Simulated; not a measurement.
# free-standing square Fe monolayer: parallel and opposed starts

Wanted: the moments of free-standing square Fe monolayer and the energy of each order that was tried.

Program: an electronic-structure code. Level of theory: PBEsol; plane-wave spin-polarised DFT, collinear, PAW, relaxation of atoms; PAW set soft_1. Results are calculated unless marked as measured.

## (1) Starting point

The cell holds 1 atom: 1 Fe. Cell: a = 2.822 Å, b = 2.822 Å, c = 14.000 Å, α = 90.0°, β = 90.0°, γ = 90.0°. model lattice. Vacuum lies along c.

## (2) A first, coarse relaxation

File input.yaml:

```yaml
crystal:
  lattice:
    - [2.822, 0.0, 0.0]
    - [0.0, 2.822, 0.0]
    - [0.0, 0.0, 14.0]
  atoms:
    - { symbol: Fe, position: [0.0, 0.0, 0.5], spin: 2.8 }
magnetization:
  spin_polarized: true
kpoints:
  mp_grid: { grid: [10, 10, 1] }
hamiltonian:
  xc: pbesol
  pseudopotentials: { kind: paw, paw: { folder: soft_1 }, xc_functional: pbe }
scf:
  occupations: { method: fermi_dirac, width: 0.1 }
  lower_state_search: "off"
relax:
  adjacent_minimum: "off"
  f_tol: 0.05
  max_steps: 40
```

Run with:

```
dft run input.yaml --threads 4 --pin off --max-ram 8192MiB --backend cpu --events-out ev --progress --plain --runs-dir out
```

Numbers of over 12 decimals in the logs are rounded to 6 here.

The log of the run:

```text
Engine: dft, aarch64-unknown-linux-gnu
Pseudopotentials: kind: paw
Pseudopotential: Fe, paw, valence charge 16, recommended cutoff 420 eV (normal), soft_1/Fe.paw
Functional definition: PBEsol
  exchange = pbesol_x
  correlation = pbesol_c
Crystal: 1 atoms, lattice volume = 111.492 Å³
Basis set: ecut = 420 eV, 2219 PW (Γ), exchange–correlation on 40×40×192 points (8 copies of the dense FFT grid, shifted against one another)
Bands: 14, of which v1, the nominal top of the filled ones, is band 8 counted from 1 (7 counted from 0)
Symmetry: 16 space group operations
Space group: P4/mmm (ITA 123), of the structure as read, at distance tolerance 4.8e-5 Å
Magnetic group: BNS 123.339 (UNI 999), of the structure as read, at distance tolerance 4.8e-5 Å
k-points: 21 of 100
Non-local potential: Fe, projectors of the file, l = 0: 3, l = 1: 2, l = 2: 3, l = 3: 1
PAW form: soft (Blöchl's): semilocal exchange-correlation on the pseudo side does not see the compensation charge
PAW frozen core: Fe, regenerated for the run's functional, and the local potential with it (the file was generated under x = pbe(κ = 0.804, μ = 0.219515), c = pbe(β = 0.066725))
PAW one-centre angular grid: Fe, 590 points (default); XC on 64 Gauss nodes
Initial density: superposition of atomic densities (neutral atoms: chi_scale 0, normalization atom)
Starting moments: Σ|m| = 2.8 μB on 1 of 1 site
Initial wavefunctions: pseudopotential atomic-orbital guess
Functional: x = pbesol(κ = 0.804, μ = 0.123457), c = pbesol(β = 0.046)
SCF iter   1: F=—  HF=-4445.988840 eV  |F-HF|=—  |Δ(HF+E_count)|=         —  Δρ=3.01e-2 (↑3.01e-2 ↓2.05e-2)  dr2=2.38e0  dr2_m=1.78e-1  M=3.007 μB ∫|m|=3.013 μB  β_m=1.00  ethr=3.10e-3  ⟨swp⟩=6.0  Hψ=3211  notcnv=0
preconditioner: auto → LDOS  [metal: Δε(μ)=0.007 eV  Ē_g=7.130 eV  σ=0.100 eV  W_gap=0.02  n_scr=8 (ndim 8)  ℏωp=9.9 eV  f_vac=0.681  D(μ)=3.18/eV (n_scr^D=22)]
spin=Collinear: LDOS preconditioning applied to the charge; magnetization (m = ρ↑ − ρ↓) channel mixes plain (no charge-response kernel on spin).
SCF iter   2: F=—  HF=-4445.814075 eV  |F-HF|=—  |Δ(HF+E_count)|=   1.75e-1  Δρ=1.75e-2 (↑1.75e-2 ↓6.75e-3)  dr2=6.85e-1  dr2_m=7.84e-2  M=3.181 μB ∫|m|=3.202 μB  β_m=1.00  ethr=3.10e-3  ⟨swp⟩=2.5  Hψ=1358  notcnv=0  defer=9
SCF iter   3: F=—  HF=-4445.696100 eV  |F-HF|=—  |Δ(HF+E_count)|=   1.18e-1  Δρ=6.11e-3 (↑6.11e-3 ↓4.11e-3)  dr2=1.30e-1  dr2_m=1.41e-2  M=3.239 μB ∫|m|=3.269 μB  β_m=1.00  ethr=3.10e-3  ⟨swp⟩=2.4  Hψ=821  notcnv=0  defer=9
SCF iter   4: F=—  HF=-4445.711475 eV  |F-HF|=—  |Δ(HF+E_count)|=   1.54e-2  Δρ=3.77e-3 (↑2.80e-3 ↓3.77e-3)  dr2=1.97e-2  dr2_m=3.93e-3  M=3.266 μB ∫|m|=3.305 μB  β_m=1.00  ethr=8.16e-4  ⟨swp⟩=2.2  Hψ=993  notcnv=0  defer=8
SCF iter   5: F=—  HF=-4445.747367 eV  |F-HF|=—  |Δ(HF+E_count)|=   3.59e-2  Δρ=1.80e-3 (↑1.80e-3 ↓1.22e-3)  dr2=3.24e-3  dr2_m=1.21e-3  M=3.278 μB ∫|m|=3.322 μB  β_m=1.00  ethr=1.23e-4  ⟨swp⟩=2.2  Hψ=1050  notcnv=0  defer=8
SCF iter   6: F=—  HF=-4445.766382 eV  |F-HF|=—  |Δ(HF+E_count)|=   1.90e-2  Δρ=9.20e-4 (↑8.85e-4 ↓9.20e-4)  dr2=5.16e-4  dr2_m=5.58e-4  M=3.291 μB ∫|m|=3.339 μB  β_m=0.30  ethr=2.02e-5  ⟨swp⟩=1.8  Hψ=817  notcnv=0  defer=8
Mixer restart at iter 6: flushing history
spin-set hold released at iteration 6 (site moments contracting): the magnetisation degrees of freedom join the quasi-Newton model from the next iteration; the mixer history was flushed
SCF iter   7: F=—  HF=-4445.779029 eV  |F-HF|=—  |Δ(HF+E_count)|=   1.26e-2  Δρ=1.04e-3 (↑7.27e-4 ↓1.04e-3)  dr2=5.12e-4  dr2_m=6.48e-4  M=3.296 μB ∫|m|=3.345 μB  β_m=0.65  ethr=3.23e-6  ⟨swp⟩=2.2  Hψ=853  notcnv=0  defer=8
SCF iter   8: F=—  HF=-4445.792080 eV  |F-HF|=—  |Δ(HF+E_count)|=   1.31e-2  Δρ=4.12e-4 (↑4.12e-4 ↓3.00e-4)  dr2=5.19e-5  dr2_m=1.09e-4  M=3.305 μB ∫|m|=3.358 μB  β_m=0.74  ethr=3.20e-6  ⟨swp⟩=2.0  Hψ=1127  notcnv=0  defer=8
SCF iter   9: F=—  HF=-4445.792238 eV  |F-HF|=—  |Δ(HF+E_count)|=   1.57e-4  Δρ=3.70e-4 (↑1.08e-4 ↓3.70e-4)  dr2=2.14e-4  dr2_m=1.91e-5  M=3.307 μB ∫|m|=3.360 μB  β_m=0.68  ethr=3.25e-7  ⟨swp⟩=2.0  Hψ=1098  notcnv=0  defer=8
SCF iter  10: F=—  HF=-4445.792207 eV  |F-HF|=—  |Δ(HF+E_count)|=   3.04e-5  Δρ=5.05e-5 (↑5.05e-5 ↓4.70e-5)  dr2=1.21e-5  dr2_m=4.10e-7  M=3.305 μB ∫|m|=3.358 μB  β_m=0.83  ethr=3.25e-7  ⟨swp⟩=2.5  Hψ=860  notcnv=0  defer=8
SCF iter  11: F=—  HF=-4445.792209 eV  |F-HF|=—  |Δ(HF+E_count)|=   2.14e-6  Δρ=2.90e-5 (↑2.90e-5 ↓2.27e-5)  dr2=3.17e-6  dr2_m=5.70e-8  M=3.304 μB ∫|m|=3.358 μB  β_m=0.88  ethr=7.55e-8  ⟨swp⟩=1.0  Hψ=581  notcnv=0  defer=8
SCF iter  12: F=-4445.792210 eV  HF=-4445.792210 eV  |F-HF|=1.14e-8  |Δ(HF+E_count)|=   5.16e-7  Δρ=2.61e-6 (↑1.92e-6 ↓2.61e-6)  dr2=1.58e-8  dr2_m=1.11e-9  M=3.304 μB ∫|m|=3.358 μB  ethr=6.25e-10  ⟨swp⟩=3.3  Hψ=2133  notcnv=0
SCF 1 converged in 12 iterations: F = -4445.792210 eV  dr2 = 1.58e-8
[...]
relax step   1: F+E_penalty+E_count = -4445.79220982 eV  Δ(F+E_penalty+E_count) = +0.000e0 eV  max|allowed force component| = 0.000e0 eV/Å  Δτ_max = 0.0000 Å  (12 SCF iters, accepted)
SCF converged after 12 iterations
Magnetization: 3.3037 μB (9.6519 up, 6.3481 down)
Absolute magnetization: 3.3577 μB (∫|ρ↑−ρ↓|, with the PAW one-centre terms)
Spin contamination: 0.0563 ħ² per cell (⟨S²⟩ above its minimum at these occupations)
Per-site moments (μB) at R_I (Å): [(3.232900, 1.164075)]
Free energy (F): -4445.792210 eV
Harris-Foulkes:  -4445.792210 eV  (|F-HF|=1.14e-8)
Internal energy: -4445.708676 eV  (E = F + TS)
E sigma→0 (E₀):  -4445.750443 eV
Entropy (-TS):   -0.083534 eV (-83.534 meV/atom)
Fermi energy:    -1.582965 eV
--- Per-component energies (eV) ---
  E_band       = -534.023342
  E_kinetic    = 321.700239
  E_local      = -8217.120851  (includes V_loc(G=0)·N_el)
  E_nonlocal   = 299.279936
  E_hartree    = 3763.721611
  E_xc         = -103.717515
  E_vxc        = -133.477984  (∫ρ·V_xc dr)
  E_paw        = -1355.500705  (= ΣΔE_a)
  E_vpaw       = -331.847311  (= ΣTr[D̂ρ^β])
  E_aug_tail   = -0.001002  (compensation charges beyond the density's cutoff)
  E_ewald      = 845.750409
  E_core_change = 0.179202  (= ΣΔE_core)
  E_smearing   = -0.083534  (= −TS)
  E_closure    = -0.000000  (closes the sum)
  Σ components = -4445.792210   (vs F -4445.792210, Δ=0.00e0)
--- Forces (eV/Å), atoms counted from 1 ---
  atom   1  Fe    -0.00000000    -0.00000000     0.00000000
  max |Σ_I F_I| component: 1.77e-30 eV/Å
--- Relaxed structure (1 steps of the walk, 1 accepted, 0 SCFs on fresh bases) ---
  F+E_penalty+E_count = -4445.79220982 eV   max|allowed force component| = 0.000e0 eV/Å
  atoms:
    - { symbol: Fe, position: [0.0, 0.0, 0.5] }
```

The job ended after 1 s (4 threads of Arm Neoverse V2, shared host; peak memory 0.34 GiB; 3.5 s of CPU time).

The forces vanish from the start, and no atom moves.

## (3) Relaxing the structure

The geometry of step 2 again, with the k-mesh and the force threshold changed.

input.yaml: that of step 2 with these lines changed.

```diff
@@ -10,3 +10,3 @@
 kpoints:
-  mp_grid: { grid: [10, 10, 1] }
+  mp_grid: { grid: [16, 16, 1] }
 hamiltonian:
@@ -19,3 +19,3 @@
   adjacent_minimum: "off"
-  f_tol: 0.05
-  max_steps: 40
+  f_tol: 0.01
+  max_steps: 60
```

The log of the run:

```text
[...]
Crystal: 1 atoms, lattice volume = 111.492 Å³
Basis set: ecut = 420 eV, 2219 PW (Γ), exchange–correlation on 40×40×192 points (8 copies of the dense FFT grid, shifted against one another)
Bands: 14, of which v1, the nominal top of the filled ones, is band 8 counted from 1 (7 counted from 0)
Symmetry: 16 space group operations
[...]
k-points: 45 of 256
[...]
Starting moments: Σ|m| = 2.8 μB on 1 of 1 site
[...]
SCF iter   1: F=—  HF=-4445.992489 eV  |F-HF|=—  |Δ(HF+E_count)|=         —  Δρ=3.04e-2 (↑3.04e-2 ↓1.99e-2)  dr2=2.31e0  dr2_m=1.92e-1  M=3.048 μB ∫|m|=3.051 μB  β_m=1.00  ethr=3.10e-3  ⟨swp⟩=5.8  Hψ=6816  notcnv=0
[...]
SCF iter  12: F=-4445.787456 eV  HF=-4445.787456 eV  |F-HF|=2.05e-9  |Δ(HF+E_count)|=   1.88e-7  Δρ=1.91e-6 (↑1.31e-6 ↓1.91e-6)  dr2=6.68e-9  dr2_m=5.04e-10  M=3.280 μB ∫|m|=3.343 μB  ethr=6.25e-10  ⟨swp⟩=4.1  Hψ=3496  notcnv=0
SCF 1 converged in 12 iterations: F = -4445.787456 eV  dr2 = 6.68e-9
[...]
relax step   1: F+E_penalty+E_count = -4445.78745592 eV  Δ(F+E_penalty+E_count) = +0.000e0 eV  max|allowed force component| = 0.000e0 eV/Å  Δτ_max = 0.0000 Å  (12 SCF iters, accepted)
SCF converged after 12 iterations
Magnetization: 3.2795 μB (9.6398 up, 6.3602 down)
Absolute magnetization: 3.3431 μB (∫|ρ↑−ρ↓|, with the PAW one-centre terms)
[...]
Per-site moments (μB) at R_I (Å): [(3.219046, 1.164075)]
Free energy (F): -4445.787456 eV
[...]
Internal energy: -4445.701871 eV  (E = F + TS)
E sigma→0 (E₀):  -4445.744663 eV
Entropy (-TS):   -0.085585 eV (-85.585 meV/atom)
Fermi energy:    -1.579141 eV
[...]
--- Relaxed structure (1 steps of the walk, 1 accepted, 0 SCFs on fresh bases) ---
  F+E_penalty+E_count = -4445.78745592 eV   max|allowed force component| = 0.000e0 eV/Å
  atoms:
    - { symbol: Fe, position: [0.0, 0.0, 0.5] }
```

Run time: 1.8 s. Hardware: 4 threads; peak memory 0.41 GiB.

The forces vanish from the start, and no atom moves.

## (4) Run 1 (ferro +)

A self-consistent run from these starting moments shows which magnetic state they lead to.

All moments start parallel, the simplest order.

input.yaml: that of step 3 with these lines changed.

```diff
@@ -17,5 +17,6 @@
   lower_state_search: "off"
-relax:
-  adjacent_minimum: "off"
-  f_tol: 0.01
-  max_steps: 60
+checkpoint:
+  write: ground.run
+  compress: false
+  write_wavefunctions: false
+  write_every: 100000
```

The log of the run:

```text
[...]
Crystal: 1 atoms, lattice volume = 111.492 Å³
Basis set: ecut = 420 eV, 2219 PW (Γ)
Bands: 14, of which v1, the nominal top of the filled ones, is band 8 counted from 1 (7 counted from 0)
Symmetry: 16 space group operations
[...]
k-points: 45 of 256
[...]
Starting moments: Σ|m| = 2.8 μB on 1 of 1 site
[...]
SCF iter   1: F=—  HF=-4445.992483 eV  |F-HF|=—  |Δ(HF+E_count)|=         —  Δρ=3.04e-2 (↑3.04e-2 ↓1.99e-2)  dr2=2.31e0  dr2_m=1.92e-1  M=3.048 μB ∫|m|=3.051 μB  β_m=1.00  ethr=3.10e-3  ⟨swp⟩=5.8  Hψ=6818  notcnv=0
[...]
SCF iter  12: F=-4445.787450 eV  HF=-4445.787450 eV  |F-HF|=1.22e-9  |Δ(HF+E_count)|=   2.02e-7  Δρ=1.83e-6 (↑1.28e-6 ↓1.83e-6)  dr2=6.11e-9  dr2_m=4.74e-10  M=3.280 μB ∫|m|=3.343 μB  ethr=6.25e-10  ⟨swp⟩=2.2  Hψ=2375  notcnv=0
SCF 1 converged in 12 iterations: F = -4445.787450 eV  dr2 = 6.11e-9
[...]
SCF converged after 12 iterations
Magnetization: 3.2795 μB (9.6398 up, 6.3602 down)
Absolute magnetization: 3.3431 μB (∫|ρ↑−ρ↓|, with the PAW one-centre terms)
[...]
Per-site moments (μB) at R_I (Å): [(3.219049, 1.164075)]
Free energy (F): -4445.787450 eV
[...]
Internal energy: -4445.701864 eV  (E = F + TS)
E sigma→0 (E₀):  -4445.744657 eV
Entropy (-TS):   -0.085586 eV (-85.586 meV/atom)
Fermi energy:    -1.579184 eV
[...]
```

Wall time 1.7 s (4 threads); peak memory 0.39 GiB; 6 s of CPU time.

Site moment by atom:

```tsv
atom	site moment (μB)
Fe1	3.22
```

The run ends ferromagnetic, with moments up to 3.22 μB.

## (5) Order 2, typed as antiferro q=(1/2,1/2,0) +−

Wavevectors q are in fractions of the reciprocal vectors of the first cell as typed.

Now an order with opposed moments, at the same cutoff and smearing.

The cell is doubled to 2 atoms to hold this order.

input.yaml, the sections that differ from step 4:

```yaml
crystal:
  lattice:
    - [5.644, 0.0, 0.0]
    - [2.822, 2.822, 0.0]
    - [0.0, 0.0, 14.0]
  atoms:
    - { symbol: Fe, position: [0.0, 0.0, 0.5], spin: 2.8 }
    - { symbol: Fe, position: [0.5, 0.0, 0.5], spin: -2.8 }
kpoints:
  mp_grid: { grid: [8, 16, 1] }
# magnetization, hamiltonian, scf, checkpoint: as in step 4
```

The log of the run:

```text
[...]
Crystal: 2 atoms, lattice volume = 222.983 Å³
Basis set: ecut = 420 eV, 4383 PW (Γ)
Bands: 23, of which v1, the nominal top of the filled ones, is band 16 counted from 1 (15 counted from 0)
Symmetry: 16 space group operations
[...]
k-points: 25 of 128
[...]
Starting moments: Σ|m| = 5.6 μB on 2 of 2 sites
Starting magnetic order: antiferromagnet; a translation exchanges its spin sublattices: spin-degenerate at every k-point
[...]
SCF iter   1: F=—  HF=-8891.417171 eV  |F-HF|=—  |Δ(HF+E_count)|=         —  Δρ=2.64e-2 (↑2.64e-2 ↓2.64e-2)  dr2=4.81e0  dr2_m=3.73e-1  M=0.000 μB ∫|m|=6.057 μB  β_m=1.00  ethr=3.10e-3  ⟨swp⟩=6.8  Hψ=2834  notcnv=0
[...]
SCF iter  14: F=-8891.082072 eV  HF=-8891.082072 eV  |F-HF|=1.96e-10  |Δ(HF+E_count)|=   1.07e-8  Δρ=1.14e-6 (↑1.14e-6 ↓1.14e-6)  dr2=2.15e-9  dr2_m=1.24e-9  M=0.000 μB ∫|m|=6.814 μB  ethr=3.13e-10  ⟨swp⟩=2.5  Hψ=1107  notcnv=0
SCF 1 converged in 14 iterations: F = -8891.082072 eV  dr2 = 2.15e-9
[...]
SCF converged after 14 iterations
Magnetization: 0.0000 μB (16.0000 up, 16.0000 down)
Absolute magnetization: 6.8136 μB (∫|ρ↑−ρ↓|, with the PAW one-centre terms)
[...]
Per-site moments (μB) at R_I (Å): [(3.194038, 1.164075), (-3.194038, 1.164075)]
Free energy (F): -8891.082072 eV
[...]
Internal energy: -8890.785215 eV  (E = F + TS)
E sigma→0 (E₀):  -8890.933644 eV
Entropy (-TS):   -0.296856 eV (-148.428 meV/atom)
Fermi energy:    -1.603105 eV
[...]
```

The job ended after 2.1 s (4 threads; peak memory 0.56 GiB).

Site moment by atom:

```tsv
atom	site moment (μB)
Fe1	3.19
Fe2	-3.19
```

The run ends antiferromagnetic, with moments up to 3.19 μB, 246 meV an atom above the first run in free energy.

## (6) Run 3 (antiferro q=(0,1/2,0) +−)

The density is converged from the given moments; the state reached depends on that start.

This order needs a doubled cell of 2 atoms.

This run holds the same structure in another cell (a 5.644 → 2.822 Å, b 3.991 → 5.644 Å, γ 45.0 → 90.0°).

input.yaml, the sections that differ from step 5:

```yaml
crystal:
  lattice:
    - [2.822, 0.0, 0.0]
    - [0.0, 5.644, 0.0]
    - [0.0, 0.0, 14.0]
  atoms:
    - { symbol: Fe, position: [0.0, 0.0, 0.5], spin: 2.8 }
    - { symbol: Fe, position: [0.0, 0.5, 0.5], spin: -2.8 }
kpoints:
  mp_grid: { grid: [16, 8, 1] }
# magnetization, hamiltonian, scf, checkpoint: as in step 5
```

The log of the run:

```text
[...]
Crystal: 2 atoms, lattice volume = 222.983 Å³
Basis set: ecut = 420 eV, 4389 PW (Γ)
Bands: 23, of which v1, the nominal top of the filled ones, is band 16 counted from 1 (15 counted from 0)
Symmetry: 8 space group operations
[...]
k-points: 45 of 128
[...]
Starting moments: Σ|m| = 5.6 μB on 2 of 2 sites
[...]
SCF converged after 16 iterations
Magnetization: 0.0000 μB (16.0000 up, 16.0000 down)
Absolute magnetization: 6.7624 μB (∫|ρ↑−ρ↓|, with the PAW one-centre terms)
[...]
Per-site moments (μB) at R_I (Å): [(3.199931, 1.164075), (-3.199931, 1.164075)]
Free energy (F): -8891.263315 eV
[...]
Internal energy: -8891.039042 eV  (E = F + TS)
E sigma→0 (E₀):  -8891.151178 eV
Entropy (-TS):   -0.224274 eV (-112.137 meV/atom)
Fermi energy:    -1.523272 eV
[...]
```

The job ended after 3.2 s (4 threads; peak memory 0.64 GiB).

Site moment by atom:

```tsv
atom	site moment (μB)
Fe1	3.20
Fe2	-3.20
```

The run ends antiferromagnetic, with moments up to 3.20 μB, 156 meV an atom above the first run in free energy.

## (7) The states side by side

Lowest of the starts tried; no proof of the ground state. Ranking, by row:

```tsv
typed order	final state	order kept	energy over the lowest (meV an atom)	energy (meV a magnetic atom)	largest moment (μB)	net moment (μB a cell)	atoms
ferro +	ferromagnetic	yes	0	0	3.219	3.28	1
antiferro q=(0,1/2,0) +-	antiferromagnetic	yes	155.8	155.8	3.2	0	2
antiferro q=(1/2,1/2,0) +-	antiferromagnetic	yes	246.4	246.4	3.194	0	2
```

## (8) Check by the couplings

Couplings from a run on the lowest state (constrained moments), the nearest shells, then any above a tenth of the largest J:

```tsv
pair	distance (Å)	mean J (meV)	range within the shell (meV)
Fe–Fe	2.82	23.5	0
Fe–Fe	3.99	5.31	0
```

With E = −Σ J e·e over ordered pairs, summed pair by pair out to 5.64 Å, the orders cost (meV a magnetic atom):

```tsv
typed order	self-consistent	from the couplings
ferro +	0.0	0.0
antiferro q=(0,1/2,0) +-	155.8	136.4
antiferro q=(1/2,1/2,0) +-	246.4	188.0
```

## (9) What came out

| Quantity | Value |
| --- | --- |
| lowest state found | ferromagnetic (typed ferro +) |
| largest site moment in that state | 3.22 μB |
| net moment a cell in that state | 3.28 μB |
| next state | antiferromagnetic, 156 meV a magnetic atom higher |

Of the runs that finished, the ferromagnetic state from the start «ferro +» lies lowest, with moments up to 3.22 μB, 156 meV a magnetic atom below the next, an antiferromagnetic state. The moments on Fe change by no more than 1 % between the orders, so they keep their size. The couplings rank the orders as the self-consistent runs do; the largest miss is 58.4 meV, on an order at 246 meV.

Caveats: Only free energies at a smearing of 0.1 eV are compared; with states at the Fermi level the differences shift at zero width. Only 3 distinct end states were reached, which is no proof of the ground state: further patterns and wavevectors are not in the ranking. The program's own search for lower states was off in the run that this rests on.

[Logs and program files are shortened in this print: banners, set-up blocks, solver, clock and traceback lines can be left out without a mark of their own.]

[Logs are printed without paths, hosts, clocks, repeated set-up lines and the standing remarks that a program may print on its own settings, such as how far it seeks lower states.]

[Hosts, paths, dates, database ids (printed as entryN), source tags and the programs' standing remarks are cut or masked in the printed files.]

[Where a cell is said to come from a database of computed structures, the database is the Materials Project.]
